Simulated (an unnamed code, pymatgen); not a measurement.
**LiCu3S3, a series: Li on site 7 exchanged with Cu on site 1**

Space group P4mm (no. 99), a = 3.3436 Å, c = 10.2484 Å.

```csv
site,atom,x,y,z
1a,Cu,0,0,0.5413
1b,Cu,1/2,1/2,0.2548
1a,Cu,0,0,0.9944
1b,S,1/2,1/2,0.4925
1a,S,0,0,0.2033
1a,S,0,0,0.7860
1b,Li,1/2,1/2,0.7406
```

The structure is made up (other elements in a known structure type) and was relaxed with DFT (PBE) in that symmetry; it need not be stable.

Simulated with pymatgen: kinematic powder X-ray diffraction, neutral independent atoms without anomalous dispersion, Lorentz-polarisation factor of an unpolarised beam without monochromator; no thermal factor.

Radiation: Ag Kα (mean) X-rays, λ = 0.560885 Å; lines of intensity 0.1 or more. Sites are counted in the order of the table. The series: Li on site 7 exchanged with Cu on site 1. At x = 0.5 the mixed sites hold 0.5 Cu, 0.5 Li (multiplicity 1); 0.5 Li, 0.5 Cu (multiplicity 1), and the other members scale with x.

The cell is held, so positions stay and only intensities move (strongest line of each pattern = 100).

```csv
2θ (°),hkl,x = 0,0.05,0.25,0.5
3.14,001,33.8,29.4,15.7,7.7
6.28,002,5.1,3.9,1.5,4.1
9.42,003,20.3,18.4,11.5,5.2
9.62,100,24.6,21.5,11.2,3.0
10.12,101,47.6,46.3,43.3,45.1
11.50,102,46.4,46.2,45.6,45.5
12.57,004,39.4,39.7,40.9,42.9
13.48,103,0.1,0.1,0.2,0.6
13.62,110,100.0,100.0,100.0,100.0
13.98,111,4.4,3.8,2.1,1.2
15.01,112,2.7,2.1,0.7,1.6
15.73,005,1.7,1.7,1.7,1.6
15.85,104,4.0,3.4,1.7,1.2
16.59,113,17.5,15.8,9.8,4.4
18.47,105,41.9,40.8,36.7,33.2
18.58,114,50.9,51.2,52.8,55.3
18.90,006,0.4,0.3,0.1,<0.1
19.31,200,35.6,35.6,35.6,35.6
19.57,201,1.6,1.4,0.8,0.5
```

Among lines that reach an intensity of 2 and stay in both lists, at x = 0.5 004 rises most in proportion (39.4 to 42.9) and 100 falls most (24.6 to 3.0). Each list is scaled to its own strongest line, so a change of that line moves all others; ratios of lines are what counts.

The contrast between Li and Cu is 26 electrons for X-rays and 9.62 fm for neutrons (-1.9 and 7.718 fm).

**Question.** A further sample has I(004) = 41.28 and I(100) = 9.12. What is x?

The ratio I(004)/I(100) runs 1.605 at 0, 1.849 at 0.05, 3.663 at 0.25, 14.348 at 0.5. The sample's 4.526 interpolates to 0.289 on a logarithmic scale of the ratio; the value used was 0.3.

The same ends with neutrons of λ = 1.494 Å (no thermal factor), 2θ from 0° to 65°, the lines of either list (24 at most); a dash means under 0.1:

| 2θ (°) | hkl | x = 0 | 0.5 |
| --- | --- | --- | --- |
| 8.36 | 001 | 57.4 | 24.9 |
| 16.77 | 002 | 12.5 | 1.7 |
| 25.26 | 003 | 27.8 | 5.4 |
| 25.82 | 100 | 34.1 | 1.8 |
| 27.18 | 101 | 66.4 | 51.1 |
| 30.94 | 102 | 54.7 | 53.8 |
| 33.90 | 004 | 37.2 | 41.9 |
| 36.43 | 103 | 2.6 | 3.3 |
| 36.84 | 110 | 100.0 | 100.0 |
| 37.84 | 111 | 12.2 | 5.3 |
| 40.73 | 112 | 9.2 | 1.3 |
| 42.75 | 005 | 2.5 | 2.4 |
| 43.10 | 104 | 8.9 | 0.6 |
| 45.19 | 113 | 38.0 | 7.4 |
| 50.62 | 105 | 77.0 | 51.7 |
| 50.92 | 114 | 72.5 | 81.7 |
| 51.87 | 006 | 1.0 | - |
| 53.08 | 200 | 53.0 | 53.0 |
| 53.84 | 201 | 6.7 | 2.9 |
| 56.07 | 202 | 5.4 | 0.7 |
| 57.68 | 115 | 6.0 | 5.8 |
| 58.83 | 106 | 19.7 | 23.8 |
| 59.66 | 203 | 24.1 | 4.7 |
| 59.94 | 210 | 15.3 | 0.8 |

Wall times in the study that this comes from, which may hold more runs than are used here (LiCu3S3), all on 4 threads of Arm Neoverse V2, shared host:

| program | run | level | atoms | k-mesh | cutoff | runs | wall time |
| --- | --- | --- | --- | --- | --- | --- | --- |
| pymatgen | X-ray powder pattern | – | – | – | – | 5 | 1.4 to 1.6 s each |
| pymatgen | neutron powder pattern | – | – | – | – | 2 | 1.4 to 1.5 s each |
| unnamed code | cell relaxation | PBE, spin-polarised | 7 | 8×8×3 | 420 eV | 1 | 86 s |

[Logs are printed without paths, hosts, clocks, repeated set-up lines and the standing remarks that a program may print on its own settings, such as how far it seeks lower states.]

[A formula made up here can match a known compound.]
